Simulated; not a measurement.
## Current across vacuum gaps: Al(110) / 3.5 Å vacuum / Al(110) and others

Aim: how fast does the conductance fall with the vacuum gap, starting from Al(110) / 3.5 Å vacuum / Al(110)?

Main program and level: unnamed code; plane-wave DFT, LDA, PAW files; density and current solved under bias between two reservoirs (Landauer), atoms on ideal sites.

Report form: the programs' logs are mostly left out.

## 1. Set-up

The cell holds 34 atoms: 34 Al. Its edges and angles: a = 2.862 Å, b = 4.048 Å, c = 63.298 Å, α = 90.0°, β = 90.0°, γ = 90.0°. It derives from Al. Regions: left lead, 17 atoms (17 Al); right lead, 17 atoms (17 Al). Vacuum lies along c.

## 2. The sweep at 3.5 Å

The density is solved on a 7×5 mesh with one point along the slab's normal, since vacuum closes the cell; the transmission takes a finer 14×10 mesh, because tunnelling weighs small parts of the zone. The current is taken at 300 K, and the energy step of 0.036 eV resolves that Fermi function; the density is filled with the wider smearing of 0.1 eV, which the coarser mesh needs. The outer part of each lead acts as a reservoir.

input.yaml

```yaml
crystal:
  lattice:
    - [2.862347037, 0.0, 0.0]
    - [0.0, 4.04797, 0.0]
    - [0.0, 0.0, 63.2975525926]
  atoms:
    - { symbol: Al, position: [0.0, 0.0, 0.1105887939] }
    - { symbol: Al, position: [0.5, 0.5, 0.1331990444] }
    - { symbol: Al, position: [0.0, 0.0, 0.1558092949] }
    - { symbol: Al, position: [0.5, 0.5, 0.1784195454] }
    - { symbol: Al, position: [0.0, 0.0, 0.2010297958] }
    - { symbol: Al, position: [0.5, 0.5, 0.2236400463] }
    - { symbol: Al, position: [0.0, 0.0, 0.2462502968] }
    - { symbol: Al, position: [0.5, 0.5, 0.2688605472] }
[... 22 atom lines left out ...]
    - { symbol: Al, position: [0.5, 0.5, 0.8215804546] }
    - { symbol: Al, position: [0.0, 0.0, 0.8441907051] }
    - { symbol: Al, position: [0.5, 0.5, 0.8668009556] }
    - { symbol: Al, position: [0.0, 0.0, 0.8894112061] }
kpoints:
  mp_grid: { grid: [7, 5, 1] }
hamiltonian:
  xc: lda
scf:
  occupations: { method: fermi_dirac, width: 0.1 }
  max_iter: 80
output:
  current_voltage:
    leads: [[7, 9], [24, 26]]
    bias: [0.25, 0.5, 1.0]
    kmesh: [14, 10]
    de: 0.036
    electrode_ends: [16, 17]
  write_potential: true
  write_density: true
  volumetric_format: npy
  elf: true
```

On the command line:

```bash
dft run input.yaml --threads 8 --pin off --max-ram 14336MiB --backend cpu --events-out ev --progress --plain --runs-dir out
```

Run time: 6.9 min. Hardware: 8 threads of Arm Neoverse V1, shared host; peak memory 5.7 GiB; 46 min of CPU time.

Numbers from this step:

```yaml
free_energy: -17435.0721 eV
energy_at_zero_smearing: -17434.8553 eV
fermi_energy: 4.961 eV
conductance_at_0_v: 5.08e14 S/m²
conductance_at_0_v_per_cell: 0.7594 G₀
current_at_0p25_v: 1.38e-5 A
voltage_drop_at_0p25_v: 0.1748 V
current_at_0p5_v: 2.61e-5 A
voltage_drop_at_0p5_v: 0.3613 V
current_at_1_v: 4.92e-5 A
voltage_drop_at_1_v: 0.7498 V
cell_area: 11.59 Å²
i_v_at_the_lowest_positive_bias_per_cell: 0.7139 G₀
```

Cell area 11.587 Å². Current through one cell, I against bias:

```
bias (V)  current through one cell, I (μA)
   0.000                                 0
   0.250                              13.8
   0.500                              26.1
   1.000                              49.2
```

Curves for up to five of the biases; the window between the two Fermi levels is ±V/2. The transmission per spin, zone mean by energy, zero at the mean Fermi level; read off at these points:

```
energy (eV)    0 V  0.25 V  0.5 V    1 V
     -0.792      -       -      -  0.560
     -0.684      -       -      -  0.577
     -0.576      -       -      -  0.585
     -0.468      -       -  0.611  0.621
     -0.324      -   0.673  0.637  0.629
     -0.216  0.698   0.676  0.655  0.640
     -0.108  0.707   0.680  0.652  0.587
      0.000  0.770   0.711  0.674  0.615
      0.108  0.827   0.734  0.668  0.616
      0.144  0.830   0.763  0.661  0.611
      0.216  0.806   0.760  0.687  0.629
      0.324      -   0.768  0.771  0.653
      0.468      -       -  0.689  0.715
      0.576      -       -      -  0.723
      0.684      -       -      -  0.720
      0.792      -       -      -  0.775
```

Open channels of the leads at 0 V, zone mean against energy, zero at the Fermi level:

```
energy (eV)  channels left  channels right
     -0.288           2.11            2.11
     -0.252           2.12            2.12
     -0.216           2.15            2.15
     -0.180           2.18            2.18
     -0.144           2.12            2.12
     -0.108           2.14            2.14
     -0.072           2.16            2.16
     -0.036           2.16            2.16
      0.000           2.34            2.34
      0.036           2.34            2.34
      0.072           2.34            2.34
      0.108           2.36            2.36
      0.144           2.36            2.36
      0.180           2.38            2.38
      0.216           2.29            2.29
      0.252           2.36            2.36
      0.288           2.25            2.25
```

Table of Hartree potential energy less that at 0 V, planar mean by z:

```
z (Å)  0.25 V (eV)  0.5 V (eV)  1 V (eV)
    0     -0.00572    -0.00973  -0.00795
    2       0.0406      0.0828     0.177
    4       0.0865       0.174     0.360
    6        0.121       0.242     0.488
    8        0.123       0.246     0.495
   10        0.119       0.240     0.483
   12        0.114       0.230     0.466
   14        0.111       0.223     0.450
   16        0.101       0.205     0.418
   18       0.0971       0.197     0.401
   20       0.0902       0.184     0.380
   22       0.0941       0.195     0.402
   24       0.0869       0.179     0.367
   26       0.0793       0.167     0.350
   28       0.0706       0.151     0.313
   30       0.0655       0.137     0.285
   32      -0.0264     -0.0718    -0.165
   34      -0.0682      -0.148    -0.331
   36      -0.0701      -0.151    -0.334
   38      -0.0805      -0.166    -0.353
   40      -0.0787      -0.165    -0.353
   42      -0.0920      -0.188    -0.387
   44      -0.0895      -0.182    -0.373
   46      -0.0953      -0.193    -0.393
   48       -0.102      -0.206    -0.416
   50       -0.112      -0.224    -0.449
   52       -0.115      -0.229    -0.459
   54       -0.117      -0.234    -0.469
   56       -0.117      -0.234    -0.471
   58       -0.120      -0.238    -0.470
   60      -0.0817      -0.162    -0.314
   62      -0.0358     -0.0698    -0.129
```

ELF in the ca plane at fractional y = 0.000, with atoms of Al within 0.2 Å of it. It is the smooth field of the valence electrons, not physical close to the nuclei.

Values, 5 rows by 16 columns, each cell a mean:
```
0.35 0.55 0.14 0.42 0.50 0.11 0.46 0.47 0.11 0.53 0.37 0.31 0.83 0.40 0.04 0.00
0.47 0.36 0.55 0.45 0.38 0.56 0.40 0.43 0.54 0.38 0.42 0.77 0.72 0.24 0.02 0.00
0.43 0.27 0.57 0.39 0.30 0.59 0.33 0.36 0.57 0.29 0.37 0.78 0.64 0.18 0.02 0.00
0.46 0.43 0.42 0.46 0.43 0.41 0.44 0.47 0.41 0.44 0.42 0.65 0.77 0.29 0.03 0.00
0.33 0.58 0.13 0.40 0.52 0.10 0.46 0.46 0.11 0.55 0.35 0.31 0.83 0.43 0.04 0.00
```
Columns run along c (16.0 Å, from fractional 0.72 to 0.97 of the cell), rows up along a (2.9 Å). Atoms in or near the plane, at fractional coordinates: Al at (0.75, 0.00), Al at (0.80, 0.00), Al at (0.84, 0.00), Al at (0.89, 0.00).

Valence density in the ca plane at fractional y = 0.000, with atoms of Al within 0.2 Å of it. It is the smooth field of the valence electrons, not physical close to the nuclei.

Values in e/Å³, 5 rows by 16 columns, each cell a mean:
```
0.17 0.19 0.12 0.18 0.19 0.11 0.19 0.19 0.11 0.19 0.17 0.12 0.10 0.01 0.00 0.00
0.18 0.14 0.20 0.17 0.15 0.20 0.16 0.16 0.20 0.15 0.17 0.21 0.08 0.01 0.00 0.00
0.16 0.12 0.19 0.15 0.13 0.20 0.14 0.14 0.19 0.13 0.15 0.20 0.07 0.01 0.00 0.00
0.18 0.16 0.19 0.18 0.17 0.19 0.17 0.18 0.18 0.17 0.18 0.19 0.09 0.01 0.00 0.00
0.16 0.20 0.09 0.17 0.19 0.08 0.19 0.19 0.09 0.20 0.17 0.10 0.11 0.01 0.00 0.00
```
Columns run along c (16.0 Å, from fractional 0.72 to 0.97 of the cell), rows up along a (2.9 Å). Atoms in or near the plane, at fractional coordinates: Al at (0.75, 0.00), Al at (0.80, 0.00), Al at (0.84, 0.00), Al at (0.89, 0.00).

Electrostatic potential energy in the ca plane at fractional y = 0.000, with atoms of Al within 0.2 Å of it. With pseudopotentials it is smooth inside the atoms' cores, unlike the true potential.

Ten even steps from '0' (-13 eV) to '9' (9 eV), each cell a mean:
```
11575024116740240267403402773033037999999999
03787300047862000478620015786100158999999999
57888754578886445788864457888644689999999999
78898877789988777899887778998877889999999999
67898766688987667889876678898766789999999999
25787521258874213688741136887411378999999999
02676101026751010377501103774011047999999999
30575036206740461167305512673055027899999999
```
Columns run along c (16.0 Å, from fractional 0.72 to 0.97 of the cell; values clipped at the 3rd and 97th percentile), rows up along a (2.9 Å). Atoms in or near the plane, at fractional coordinates: Al at (0.75, 0.00), Al at (0.80, 0.00), Al at (0.84, 0.00), Al at (0.89, 0.00).

I/V at 0.25 V is 0.7139 G0 per cell.

By hand: at 1 V the transmission averages 0.632 per spin between −V/2 and V/2, so I ≈ G0 T V = 7.748×10⁻⁵ S × 0.632 × 1 V = 4.9e-5 A, against 4.9e-5 A from the program's sum.

## 3. Gap of 4.5 Å, plane to plane

The electrodes are moved to 4.5 Å; the physical settings stay.

The cell differs from the one that the last finished run ended in (c 63.298 → 64.298 Å).

input.yaml

```yaml
crystal:
  lattice:
    - [2.862347037, 0.0, 0.0]
    - [0.0, 4.04797, 0.0]
    - [0.0, 0.0, 64.2975525926]
  atoms:
    - { symbol: Al, position: [0.0, 0.0, 0.1088688405] }
    - { symbol: Al, position: [0.5, 0.5, 0.1311274408] }
    - { symbol: Al, position: [0.0, 0.0, 0.153386041] }
    - { symbol: Al, position: [0.5, 0.5, 0.1756446412] }
    - { symbol: Al, position: [0.0, 0.0, 0.1979032414] }
    - { symbol: Al, position: [0.5, 0.5, 0.2201618417] }
    - { symbol: Al, position: [0.0, 0.0, 0.2424204419] }
    - { symbol: Al, position: [0.5, 0.5, 0.2646790421] }
[... 22 atom lines left out ...]
    - { symbol: Al, position: [0.5, 0.5, 0.8243553588] }
    - { symbol: Al, position: [0.0, 0.0, 0.846613959] }
    - { symbol: Al, position: [0.5, 0.5, 0.8688725592] }
    - { symbol: Al, position: [0.0, 0.0, 0.8911311595] }
kpoints:
  mp_grid: { grid: [7, 5, 1] }
hamiltonian:
  xc: lda
scf:
  occupations: { method: fermi_dirac, width: 0.1 }
  max_iter: 80
output:
  current_voltage:
    leads: [[7, 9], [24, 26]]
    bias: [0.25, 0.5, 1.0]
    kmesh: [14, 10]
    de: 0.036
    electrode_ends: [16, 17]
  write_potential: true
  write_density: true
  volumetric_format: npy
```

Run time: 6.9 min. Hardware: 8 threads; peak memory 5.6 GiB.

Numbers from this step:

- free energy: -17434.7269 eV
- energy at zero smearing: -17434.5084 eV
- Fermi energy: 4.831 eV
- conductance at 0 V: 1.98e14 S/m²
- conductance at 0 V per cell: 0.2961 G₀
- current at 0.25 V: 4.88e-6 A
- voltage drop at 0.25 V: 0.2223 V
- current at 0.5 V: 8.62e-6 A
- voltage drop at 0.5 V: 0.4562 V
- current at 1 V: 1.61e-5 A
- voltage drop at 1 V: 0.9255 V
- I/V at the lowest positive bias, per cell: 0.2520 G₀

Cell area 11.587 Å². The current through one cell, I by bias:

```
bias (V)  current through one cell, I (μA)
   0.000                                 0
   0.250                              4.88
   0.500                              8.62
   1.000                              16.1
```

I/V at 0.25 V is 0.2520 G0 per cell, against 0.7139 at 3.5 Å.

## 4. The sweep at 5.5 Å, gap 5.5 A, plane to plane

The gap changes to 5.5 Å.

The cell differs from the one that the last finished run ended in (c 64.298 → 65.298 Å).

input.yaml

```yaml
crystal:
  lattice:
    - [2.862347037, 0.0, 0.0]
    - [0.0, 4.04797, 0.0]
    - [0.0, 0.0, 65.2975525926]
  atoms:
    - { symbol: Al, position: [0.0, 0.0, 0.1072015676] }
    - { symbol: Al, position: [0.5, 0.5, 0.1291192883] }
    - { symbol: Al, position: [0.0, 0.0, 0.151037009] }
    - { symbol: Al, position: [0.5, 0.5, 0.1729547297] }
    - { symbol: Al, position: [0.0, 0.0, 0.1948724503] }
    - { symbol: Al, position: [0.5, 0.5, 0.216790171] }
    - { symbol: Al, position: [0.0, 0.0, 0.2387078917] }
    - { symbol: Al, position: [0.5, 0.5, 0.2606256124] }
[... 22 atom lines left out ...]
    - { symbol: Al, position: [0.5, 0.5, 0.8270452703] }
    - { symbol: Al, position: [0.0, 0.0, 0.848962991] }
    - { symbol: Al, position: [0.5, 0.5, 0.8708807117] }
    - { symbol: Al, position: [0.0, 0.0, 0.8927984324] }
kpoints:
  mp_grid: { grid: [7, 5, 1] }
hamiltonian:
  xc: lda
scf:
  occupations: { method: fermi_dirac, width: 0.1 }
  max_iter: 80
output:
  current_voltage:
    leads: [[7, 9], [24, 26]]
    bias: [0.25, 0.5, 1.0]
    kmesh: [14, 10]
    de: 0.036
    electrode_ends: [16, 17]
  write_potential: true
  write_density: true
  volumetric_format: npy
```

Run time: 7.1 min. Hardware: 8 threads; peak memory 5.6 GiB; 47 min of CPU time.

This step gave:

| Item | Value |
| --- | --- |
| free energy | -17434.6353 eV |
| energy at zero smearing | -17434.4171 eV |
| Fermi energy | 4.699 eV |
| conductance at 0 V | 4.64e13 S/m² |
| conductance at 0 V per cell | 0.06932 G₀ |
| current at 0.25 V | 9.91e-7 A |
| voltage drop at 0.25 V | 0.2438 V |
| current at 0.5 V | 1.70e-6 A |
| voltage drop at 0.5 V | 0.4902 V |
| current at 1 V | 3.35e-6 A |
| voltage drop at 1 V | 0.9827 V |
| I/V at the lowest positive bias, per cell | 0.05115 G₀ |

Cell area 11.587 Å². Current through one cell, I against bias:

```
bias (V)  current through one cell, I (μA)
   0.000                                 0
   0.250                             0.991
   0.500                              1.70
   1.000                              3.35
```

I/V at 0.25 V is 0.05115 G0 per cell, against 0.2520 at 4.5 Å. The conductance at 0 V is 1.4 times that: the 0 V transmission averaged over ±0.125 eV is 0.062; the step from there to 0.051 is the change of the transmission under bias.

## 5. The sweep at 6.5 Å, gap 6.5 A, plane to plane

The electrodes are moved to 6.5 Å; the physical settings stay.

The cell differs from the one that the last finished run ended in (c 65.298 → 66.298 Å).

input.yaml

```yaml
crystal:
  lattice:
    - [2.862347037, 0.0, 0.0]
    - [0.0, 4.04797, 0.0]
    - [0.0, 0.0, 66.2975525926]
  atoms:
    - { symbol: Al, position: [0.0, 0.0, 0.1055845914] }
    - { symbol: Al, position: [0.5, 0.5, 0.1271717158] }
    - { symbol: Al, position: [0.0, 0.0, 0.1487588403] }
    - { symbol: Al, position: [0.5, 0.5, 0.1703459647] }
    - { symbol: Al, position: [0.0, 0.0, 0.1919330892] }
    - { symbol: Al, position: [0.5, 0.5, 0.2135202136] }
    - { symbol: Al, position: [0.0, 0.0, 0.2351073381] }
    - { symbol: Al, position: [0.5, 0.5, 0.2566944625] }
[... 22 atom lines left out ...]
    - { symbol: Al, position: [0.5, 0.5, 0.8296540353] }
    - { symbol: Al, position: [0.0, 0.0, 0.8512411597] }
    - { symbol: Al, position: [0.5, 0.5, 0.8728282842] }
    - { symbol: Al, position: [0.0, 0.0, 0.8944154086] }
kpoints:
  mp_grid: { grid: [7, 5, 1] }
hamiltonian:
  xc: lda
scf:
  occupations: { method: fermi_dirac, width: 0.1 }
  max_iter: 80
output:
  current_voltage:
    leads: [[7, 9], [24, 26]]
    bias: [0.25, 0.5, 1.0]
    kmesh: [14, 10]
    de: 0.036
    electrode_ends: [16, 17]
  write_potential: true
  write_density: true
  volumetric_format: npy
```

Elapsed: 7.5 min, on 8 threads; peak memory 5.8 GiB.

This step gave:

```
free energy                               : -17434.6142 eV
energy at zero smearing                   : -17434.3962 eV
Fermi energy                              : 4.568 eV
conductance at 0 V                        : 1.07e13 S/m²
conductance at 0 V per cell               : 0.01601 G₀
current at 0.25 V                         : 1.52e-7 A
voltage drop at 0.25 V                    : 0.2481 V
current at 0.5 V                          : 2.66e-7 A
voltage drop at 0.5 V                     : 0.4966 V
current at 1 V                            : 5.61e-7 A
voltage drop at 1 V                       : 0.9939 V
I/V at the lowest positive bias, per cell : 0.007835 G₀
```

Cell area 11.587 Å². The current through one cell, I by bias:

```
bias (V)  current through one cell, I (μA)
   0.000                                 0
   0.250                             0.152
   0.500                             0.266
   1.000                             0.561
```

I/V at 0.25 V is 0.007835 G0 per cell, against 0.05115 at 5.5 Å. The conductance at 0 V is 2.0 times that: the 0 V transmission averaged over ±0.125 eV is 0.012; the step from there to 0.0078 is the change of the transmission under bias.

By hand for the two widest gaps: β = ln(0.0511/0.00783) / (6.5 − 5.5) Å = 1.88 Å⁻¹, and ħ²β²/8m = 0.9525 eV Å² × β² = 3.35 eV.

## 6. The ladder

Times are for 8 threads of Arm Neoverse V1, shared host. The runs compared:

```
no.  gap (A, plane to plane)  I/V at the lowest positive bias, per cell (G₀)  current at 0.25 V (A)  current at 0.5 V (A)     time  memory (GiB)
  1                      3.5                                          0.7139                1.38e-5               2.61e-5  6.9 min           5.7
  2                      4.5                                          0.2520                4.88e-6               8.62e-6  6.9 min           5.6
  3                      5.5                                         0.05115                9.91e-7               1.70e-6  7.1 min           5.6
  4                      6.5                                        0.007835                1.52e-7               2.66e-7  7.5 min           5.8
```

The runs together. The transmission per spin at 0 V, zone mean by energy, zero at the Fermi level:

```
energy (eV)    3.5    4.5     5.5      6.5
     -0.288  0.707  0.202  0.0359  0.00500
     -0.252  0.691  0.224  0.0377  0.00527
     -0.216  0.698  0.231  0.0394  0.00556
     -0.180  0.712  0.241  0.0455  0.00623
     -0.144  0.701  0.254  0.0648  0.00942
     -0.108  0.707  0.268  0.0521  0.00698
     -0.072  0.727  0.287  0.0717  0.00909
     -0.036  0.757  0.287  0.0660   0.0322
      0.000  0.770  0.299  0.0763   0.0108
      0.036  0.744  0.319  0.0529  0.00779
      0.072  0.798  0.297  0.0561  0.00844
      0.108  0.827  0.310  0.0568  0.00884
      0.144  0.830  0.289  0.0651   0.0101
      0.180  0.823  0.272  0.0829   0.0134
      0.216  0.806  0.287  0.0869   0.0173
      0.252  0.780  0.283  0.0786   0.0114
      0.288  0.774  0.297  0.0577  0.00893
```

## 7. Summary of results

| Quantity | Value |
| --- | --- |
| I/V at 0.25 V, gap 3.5 Å | 0.7139 G0 per cell |
| I/V at 0.25 V, gap 4.5 Å | 0.2520 G0 per cell |
| I/V at 0.25 V, gap 5.5 Å | 0.05115 G0 per cell |
| I/V at 0.25 V, gap 6.5 Å | 0.007835 G0 per cell |
| decay constant β over all gaps | 1.51 Å⁻¹ |
| decay constant β between the two widest gaps | 1.88 Å⁻¹ |
| apparent barrier ħ²β²/8m from the widest gaps | 3.35 eV |

Between the two widest gaps the current (at 0.25 V) falls by a factor of 6.5 per ångström (β = 1.9 Å⁻¹), an apparent barrier of 3.4 eV. The gaps are counted from plane to plane of nuclei. Over all gaps β is 1.5 Å⁻¹, lower, since the current saturates towards contact (0.71 G0 per cell at 3.5 Å). An apparent barrier under the work function is expected while the two surface potentials overlap. The conductance at 0 V is 1.4 times I/V at 5.5 Å and 2.0 times I/V at 6.5 Å. At 6.5 Å the 0 V transmission averaged over ±0.125 eV is 0.012; the step from there to 0.0078 is the change of the transmission under bias. The decay is taken from the current. At 1 V the share of the bias that falls between the cuts in the two leads rises from 75 % at 3.5 Å to 99.4 % at 6.5 Å. On every other k-point the current at 6.5 Å differs by up to 16 % (at 0.25 V), so the mesh isn't converged.

[Logs are printed without paths, hosts, clocks, repeated set-up lines and the standing remarks that a program may print on its own settings, such as how far it seeks lower states.]

[Hosts, paths, dates, database ids (printed as entryN), source tags and the programs' standing remarks are cut or masked in the printed files.]
